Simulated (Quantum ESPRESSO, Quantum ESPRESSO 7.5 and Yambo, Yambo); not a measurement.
## A GW chain in Yambo: InS (GaSe-type monolayer)

Wanted: ground state, empty states, screening and self-energy for InS (GaSe-type monolayer).

Method: PBE and many-body steps on it, plane waves, in Quantum ESPRESSO 7.5 and Yambo 5.3.0.

### 1. Starting point

The cell holds 4 atoms: 2 In and 2 S. Cell: a = 3.925 Å, b = 3.925 Å, c = 19.000 Å, α = 90.0°, β = 90.0°, γ = 120.0°. Vacuum lies along c.

The structure was relaxed with PBE. The runs that relaxed it are not among those shown.

### 2. Ground state

This step: Quantum ESPRESSO 7.5; DFT, PBE, plane waves, norm-conserving pseudopotentials.

The ground-state density comes first.

The input, pw.in:

```
&control
  calculation = 'scf'
  prefix = 'x'
  outdir = 'o'
  pseudo_dir = 'pseudo'
/
&system
  ibrav = 0
  nat = 4
  ntyp = 2
  ecutwfc = 80.0
  nbnd = 33
  force_symmorphic = .true.
/
&electrons
  conv_thr = 1e-10
  electron_maxstep = 80
  mixing_beta = 0.5
/
ATOMIC_SPECIES
  In 114.82 In.upf
  S 32.06 S.upf
CELL_PARAMETERS angstrom
  3.9248451549 0.0000000003 0.0000000000
  -1.9624225777 3.3990156099 0.0000000000
  0.0000000000 0.0000000000 19.0000000000
ATOMIC_POSITIONS crystal
  In 0.3333333333 0.6666666667 0.5743612420
  In 0.3333333333 0.6666666667 0.4256387580
  S 0.6666666667 0.3333333333 0.6362029733
  S 0.6666666667 0.3333333333 0.3637970267
K_POINTS automatic
  9 9 1 0 0 0
```

Run with:

```sh
> OMP_NUM_THREADS=1 mpirun -n 8 pw.x -nk 8 -in pw.in > pw.out
```

The log of the run:

```text
Program PWSCF v.7.5 starts

     This program is part of the open-source Quantum ESPRESSO suite
     for quantum simulation of materials; please cite
         "P. Giannozzi et al., J. Phys.:Condens. Matter 21 395502 (2009);
         "P. Giannozzi et al., J. Phys.:Condens. Matter 29 465901 (2017);
         "P. Giannozzi et al., J. Chem. Phys. 152 154105 (2020);
     in publications or presentations arising from this work. More details at
     Message from routine setup:
     using ibrav=0 with symmetry is DISCOURAGED, use correct ibrav instead

     G-vector sticks info

     bravais-lattice index     =            0
     lattice parameter (alat)  =       7.4169  a.u.
     unit-cell volume          =    1710.5111 (a.u.)^3
     number of atoms/cell      =            4
     number of atomic types    =            2
     number of electrons       =        54.00
     number of Kohn-Sham states=           33
     kinetic-energy cutoff     =      80.0000  Ry
     charge density cutoff     =     320.0000  Ry
     scf convergence threshold =      1.0E-10
     mixing beta               =       0.5000
     number of iterations used =            8  plain     mixing
     Exchange-correlation= PBE
                           (   1   4   3   4   0   0   0)

     celldm(1)=   7.416882  celldm(2)=   0.000000  celldm(3)=   0.000000
     celldm(4)=   0.000000  celldm(5)=   0.000000  celldm(6)=   0.000000

     crystal axes: (cart. coord. in units of alat)
               a(1) = (   1.000000   0.000000   0.000000 )
               a(2) = (  -0.500000   0.866025   0.000000 )
               a(3) = (   0.000000   0.000000   4.840955 )

     reciprocal axes: (cart. coord. in units 2 pi/alat)
               b(1) = (  1.000000  0.577350 -0.000000 )
               b(2) = ( -0.000000  1.154701  0.000000 )
               b(3) = (  0.000000 -0.000000  0.206571 )
     Pseudo is Norm-conserving + core correction, Zval = 21.0
     Generated using ONCVPSP code by D. R. Hamann
     Using radial grid of 1964 points,  6 beta functions with:
     Pseudo is Norm-conserving + core correction, Zval =  6.0
     Generated using ONCVPSP code by D. R. Hamann
     Using radial grid of 1146 points,  6 beta functions with:
     In               21.00   114.82000     In( 1.00)
     S                 6.00    32.06000     S ( 1.00)

     12 Sym. Ops. (no inversion) found

   Cartesian axes

     site n.     atom                  positions (alat units)
         1        In     tau(   1) = (  -0.0000000   0.5773503   2.7804571  )
         2        In     tau(   2) = (  -0.0000000   0.5773503   2.0604982  )
         3        S      tau(   3) = (   0.5000000   0.2886751   3.0798302  )
         4        S      tau(   4) = (   0.5000000   0.2886751   1.7611251  )

     number of k points=    12
                       cart. coord. in units 2pi/alat
        k(    1) = (   0.0000000   0.0000000   0.0000000), wk =   0.0246914
        k(    2) = (  -0.0000000   0.1283001   0.0000000), wk =   0.1481481
        k(    3) = (  -0.0000000   0.2566001   0.0000000), wk =   0.1481481
        k(    4) = (  -0.0000000   0.3849002   0.0000000), wk =   0.1481481
        k(    5) = (  -0.0000000   0.5132002   0.0000000), wk =   0.1481481
        k(    6) = (   0.1111111   0.1924501   0.0000000), wk =   0.1481481
        k(    7) = (   0.1111111   0.3207501   0.0000000), wk =   0.2962963
        k(    8) = (   0.1111111   0.4490502   0.0000000), wk =   0.2962963
        k(    9) = (   0.1111111   0.5773503   0.0000000), wk =   0.1481481
        k(   10) = (   0.2222222   0.3849002   0.0000000), wk =   0.1481481
        k(   11) = (   0.2222222   0.5132002   0.0000000), wk =   0.2962963
        k(   12) = (   0.3333333   0.5773503   0.0000000), wk =   0.0493827

     Dense  grid:   165385 G-vectors     FFT dimensions: (  45,  45, 216)

     Initial potential from superposition of free atoms

     starting charge      53.9921, renormalised to      54.0000
     Starting wfcs are   34 randomized atomic wfcs

     per-process dynamical memory:   126.7 Mb

     Self-consistent Calculation

     iteration #  1     ecut=    80.00 Ry     beta= 0.50

     Threshold (ethr) on eigenvalues was too large:
     Diagonalizing with lowered threshold

     total energy              =    -841.99618111 Ry
     estimated scf accuracy    <       0.25058522 Ry

     iteration #  2     ecut=    80.00 Ry     beta= 0.50

     total energy              =    -842.02900584 Ry
     estimated scf accuracy    <       0.24434058 Ry

     iteration #  3     ecut=    80.00 Ry     beta= 0.50

     total energy              =    -842.07905286 Ry
     estimated scf accuracy    <       0.01392588 Ry

     iteration #  4     ecut=    80.00 Ry     beta= 0.50

     total energy              =    -842.08058271 Ry
     estimated scf accuracy    <       0.00113653 Ry

     iteration #  5     ecut=    80.00 Ry     beta= 0.50

     total energy              =    -842.08068263 Ry
     estimated scf accuracy    <       0.00016101 Ry

     iteration #  6     ecut=    80.00 Ry     beta= 0.50

     total energy              =    -842.08071023 Ry
     estimated scf accuracy    <       0.00000181 Ry

     iteration #  7     ecut=    80.00 Ry     beta= 0.50

     total energy              =    -842.08071085 Ry
     estimated scf accuracy    <       0.00000172 Ry

     iteration #  8     ecut=    80.00 Ry     beta= 0.50

     total energy              =    -842.08071110 Ry
     estimated scf accuracy    <       0.00000004 Ry

     iteration #  9     ecut=    80.00 Ry     beta= 0.50

     total energy              =    -842.08071111 Ry
     estimated scf accuracy    <          9.7E-09 Ry

     iteration # 10     ecut=    80.00 Ry     beta= 0.50

     total energy              =    -842.08071112 Ry
     estimated scf accuracy    <          5.0E-10 Ry

     iteration # 11     ecut=    80.00 Ry     beta= 0.50

     End of self-consistent calculation

          k = 0.0000 0.0000 0.0000 ( 20647 PWs)   bands (ev):

  -115.3765-115.3752 -73.8620 -73.8620 -73.8605 -73.8605 -73.8390 -73.8190
   -14.7317 -14.5502 -14.5502 -14.4818 -14.4818 -14.4479 -14.4479 -14.3139
   -14.2807 -14.2807 -13.1278 -12.9527  -5.9492  -3.6323  -1.6044  -1.6044
    -1.5440  -1.5440  -0.8477   0.8803   2.3118   4.6645   4.6645   5.1375
     5.2947

          k =-0.0000 0.1283 0.0000 ( 20741 PWs)   bands (ev):

  -115.3765-115.3752 -73.8621 -73.8620 -73.8606 -73.8605 -73.8390 -73.8190
   -14.7350 -14.5866 -14.5456 -14.5412 -14.4711 -14.4519 -14.4422 -14.3182
   -14.2817 -14.2474 -12.9964 -12.8322  -5.8833  -3.6906  -2.1697  -2.0590
    -1.7367  -1.6621  -0.7816   1.3790   2.8279   4.0295   4.7765   5.1744
     5.5768

          k =-0.0000 0.2566 0.0000 ( 20724 PWs)   bands (ev):

  -115.3765-115.3752 -73.8622 -73.8621 -73.8607 -73.8606 -73.8390 -73.8190
   -14.7673 -14.6480 -14.6366 -14.5383 -14.4620 -14.4441 -14.4233 -14.3295
   -14.2836 -14.1944 -12.6591 -12.5193  -5.7818  -4.1389  -3.0702  -2.5714
    -2.0437  -1.9380  -0.7881   1.9806   2.6438   4.1137   4.4677   4.9382
     5.6521

          k =-0.0000 0.3849 0.0000 ( 20650 PWs)   bands (ev):

     [... further k-points ...]

     highest occupied, lowest unoccupied level (ev):    -0.7642    0.8803

!    total energy              =    -842.08071112 Ry
     estimated scf accuracy    <          5.1E-11 Ry

     The total energy is the sum of the following terms:
     one-electron contribution =   -2637.01012443 Ry
     hartree contribution      =    1307.53025046 Ry
     xc contribution           =    -124.93326388 Ry
     ewald contribution        =     612.33242673 Ry

     convergence has been achieved in  11 iterations

     XML data file, charge density, pseudopotentials, collected wavefunctions

=------------------------------------------------------------------------------=
   JOB DONE.
=------------------------------------------------------------------------------=
```

Run time: 38 s. Hardware: 8 MPI ranks of Arm Neoverse V1, shared host; peak memory 1.5 GiB; 5.1 min of CPU time.

Numbers from this step:

| Property | Result |
| --- | --- |
| total energy | -11457.0917 eV |
| gap | 1.644 eV |
| k of the valence top | 0.1111, 0.1111, 0 |
| k of the conduction bottom | 0, 0, 0 |
| least direct gap | 1.728 eV |

The gap is indirect, with the least direct gap 0.08 eV higher.

### 3. Bands along the symmetry lines

The cheap functional maps the bands first; the places of the edges decide which points the dearer methods must see.

The input, pw.in:

```
&control
  calculation = 'bands'
  prefix = 'x'
  outdir = 'o'
  pseudo_dir = 'pseudo'
/
&system
  ibrav = 0
  nat = 4
  ntyp = 2
  ecutwfc = 80.0
  nbnd = 33
  force_symmorphic = .true.
/
&electrons
  conv_thr = 1e-9
  electron_maxstep = 80
  diago_full_acc = .true.
  diago_thr_init = 5e-6
/
ATOMIC_SPECIES
  In 114.82 In.upf
  S 32.06 S.upf
CELL_PARAMETERS angstrom
  3.9248451549 0.0000000003 0.0000000000
  -1.9624225777 3.3990156099 0.0000000000
  0.0000000000 0.0000000000 19.0000000000
ATOMIC_POSITIONS crystal
  In 0.3333333333 0.6666666667 0.5743612420
  In 0.3333333333 0.6666666667 0.4256387580
  S 0.6666666667 0.3333333333 0.6362029733
  S 0.6666666667 0.3333333333 0.3637970267
K_POINTS crystal
  25
  0.00000000 0.00000000 0.00000000 1
  0.06250000 0.00000000 0.00000000 1
  0.12500000 0.00000000 0.00000000 1
  0.18750000 0.00000000 0.00000000 1
  0.25000000 0.00000000 0.00000000 1
  0.31250000 0.00000000 0.00000000 1
  0.37500000 0.00000000 0.00000000 1
  0.43750000 0.00000000 0.00000000 1
  0.50000000 0.00000000 0.00000000 1
  0.47916667 0.04166667 0.00000000 1
  0.45833333 0.08333333 0.00000000 1
  0.43750000 0.12500000 0.00000000 1
  0.41666666 0.16666666 0.00000000 1
  0.39583333 0.20833333 0.00000000 1
  0.37500000 0.25000000 0.00000000 1
  0.35416666 0.29166666 0.00000000 1
  0.33333333 0.33333333 0.00000000 1
  0.29166666 0.29166666 0.00000000 1
  0.25000000 0.25000000 0.00000000 1
  0.20833333 0.20833333 0.00000000 1
  0.16666666 0.16666666 0.00000000 1
  0.12500000 0.12500000 0.00000000 1
  0.08333333 0.08333333 0.00000000 1
  0.04166667 0.04166667 0.00000000 1
  0.00000000 0.00000000 0.00000000 1
```

The log of the run:

```text
[banner, memory and clock lines left out]
Program PWSCF v.7.5 starts

     Atomic positions and unit cell read from directory:
     o/x.save/

     Message from routine setup:
     using ibrav=0 with symmetry is DISCOURAGED, use correct ibrav instead

     G-vector sticks info

     bravais-lattice index     =            0
     lattice parameter (alat)  =       7.4169  a.u.
     unit-cell volume          =    1710.5111 (a.u.)^3
     number of atoms/cell      =            4
     number of atomic types    =            2
     number of electrons       =        54.00
     number of Kohn-Sham states=           33
     kinetic-energy cutoff     =      80.0000  Ry
     charge density cutoff     =     320.0000  Ry
     Exchange-correlation= PBE
                           (   1   4   3   4   0   0   0)

     celldm(1)=   7.416882  celldm(2)=   0.000000  celldm(3)=   0.000000
     celldm(4)=   0.000000  celldm(5)=   0.000000  celldm(6)=   0.000000

     crystal axes: (cart. coord. in units of alat)
               a(1) = (   1.000000   0.000000   0.000000 )
               a(2) = (  -0.500000   0.866025   0.000000 )
               a(3) = (   0.000000   0.000000   4.840955 )

     reciprocal axes: (cart. coord. in units 2 pi/alat)
               b(1) = (  1.000000  0.577350 -0.000000 )
               b(2) = ( -0.000000  1.154701  0.000000 )
               b(3) = (  0.000000 -0.000000  0.206571 )
     Pseudo is Norm-conserving + core correction, Zval = 21.0
     Generated using ONCVPSP code by D. R. Hamann
     Using radial grid of 1964 points,  6 beta functions with:
     Pseudo is Norm-conserving + core correction, Zval =  6.0
     Generated using ONCVPSP code by D. R. Hamann
     Using radial grid of 1146 points,  6 beta functions with:
     In               21.00   114.82000     In( 1.00)
     S                 6.00    32.06000     S ( 1.00)

     12 Sym. Ops. (no inversion) found

   Cartesian axes

     site n.     atom                  positions (alat units)
         1        In     tau(   1) = (  -0.0000000   0.5773503   2.7804571  )
         2        In     tau(   2) = (  -0.0000000   0.5773503   2.0604982  )
         3        S      tau(   3) = (   0.5000000   0.2886751   3.0798302  )
         4        S      tau(   4) = (   0.5000000   0.2886751   1.7611251  )

     number of k points=    25
                       cart. coord. in units 2pi/alat
        k(    1) = (   0.0000000   0.0000000   0.0000000), wk =   0.0800000
        k(    2) = (   0.0625000   0.0360844   0.0000000), wk =   0.0800000
        k(    3) = (   0.1250000   0.0721688   0.0000000), wk =   0.0800000
[...]
[... 13 further rows ...]
        k(   24) = (   0.0416667   0.0721688   0.0000000), wk =   0.0800000
        k(   25) = (   0.0000000   0.0000000   0.0000000), wk =   0.0800000

     Dense  grid:   165385 G-vectors     FFT dimensions: (  45,  45, 216)

     The potential is recalculated from file :
     o/x.save/charge-density

     Starting wfcs are   34 randomized atomic wfcs

     Band Structure Calculation

     End of band structure calculation

          k = 0.0000 0.0000 0.0000 ( 20647 PWs)   bands (ev):

  -115.3765-115.3752 -73.8621 -73.8621 -73.8606 -73.8606 -73.8391 -73.8190
   -14.7317 -14.5502 -14.5502 -14.4819 -14.4819 -14.4479 -14.4479 -14.3140
   -14.2808 -14.2808 -13.1279 -12.9527  -5.9492  -3.6323  -1.6044  -1.6044
    -1.5440  -1.5440  -0.8477   0.8802   2.3117   4.6645   4.6645   5.1375
     5.2947

          k = 0.0625 0.0361 0.0000 ( 20727 PWs)   bands (ev):

  -115.3765-115.3752 -73.8621 -73.8621 -73.8606 -73.8606 -73.8391 -73.8190
[...]
5.3024

          k = 0.1250 0.0722 0.0000 ( 20759 PWs)   bands (ev):

  -115.3765-115.3752 -73.8621 -73.8621 -73.8606 -73.8606 -73.8391 -73.8190
[...]
5.3293

[...]
k = 0.0417 0.0722 0.0000 ( 20727 PWs)   bands (ev):

  -115.3765-115.3752 -73.8621 -73.8621 -73.8606 -73.8606 -73.8391 -73.8190
[...]
5.2984

          k = 0.0000 0.0000 0.0000 ( 20647 PWs)   bands (ev):

  -115.3765-115.3752 -73.8621 -73.8621 -73.8606 -73.8606 -73.8391 -73.8190
[...]
-14.2808 -14.2808 -13.1279 -12.9527  -5.9492  -3.6323  -1.6044  -1.6044
    -1.5440  -1.5440  -0.8477   0.8802   2.3117   4.6645   4.6645   5.1376
     5.2947

     XML data file, pseudopotentials, collected wavefunctions
```

Elapsed: 20 s, on 8 MPI ranks; peak memory 1.3 GiB; 2.7 min of CPU time.

This step gave:

| Item | Value |
| --- | --- |
| gap | 1.646 eV |
| k of the valence top | 0.0833, 0.0833, 0 |
| k of the conduction bottom | 0, 0, 0 |
| least direct gap | 1.728 eV |

The gap is 1.646 eV, +0.002 eV from the run before at this level.

Electronic bands along the path, in eV, zero at the top of the highest filled band:

| point | band 24 | band 25 | band 26 | band 27 | band 28 | band 29 | band 30 | band 31 |
| --- | --- | --- | --- | --- | --- | --- | --- | --- |
| Γ | -0.84 | -0.78 | -0.78 | -0.08 | 1.65 | 3.08 | 5.43 | 5.43 |
| halfway | -1.83 | -1.36 | -1.25 | -0.06 | 2.81 | 3.20 | 5.02 | 5.08 |
| M | -1.80 | -1.65 | -1.61 | -0.81 | 2.39 | 2.60 | 4.42 | 4.85 |
| halfway | -2.40 | -1.98 | -1.46 | -0.80 | 2.76 | 3.09 | 4.66 | 5.00 |
| K | -2.96 | -1.79 | -1.39 | -0.90 | 2.75 | 3.38 | 4.25 | 5.32 |
| halfway | -1.83 | -1.77 | -1.63 | -0.10 | 3.10 | 3.53 | 4.70 | 5.41 |
| Γ | -0.84 | -0.78 | -0.78 | -0.08 | 1.65 | 3.08 | 5.43 | 5.43 |

(Part 1 of 3 ends here.)

[Paths, hosts, dates, memory and timing lines, banners, echoed tables and standing remarks are left out of the program output.]

[Logs are printed without paths, hosts, clocks, repeated set-up lines and the standing remarks that a program may print on its own settings, such as how far it seeks lower states.]

[Runs of the session that timed out or met a known fault of the program may be left out.]

[Hosts, paths, dates, database ids (printed as entryN), source tags and the programs' standing remarks are cut or masked in the printed files.]
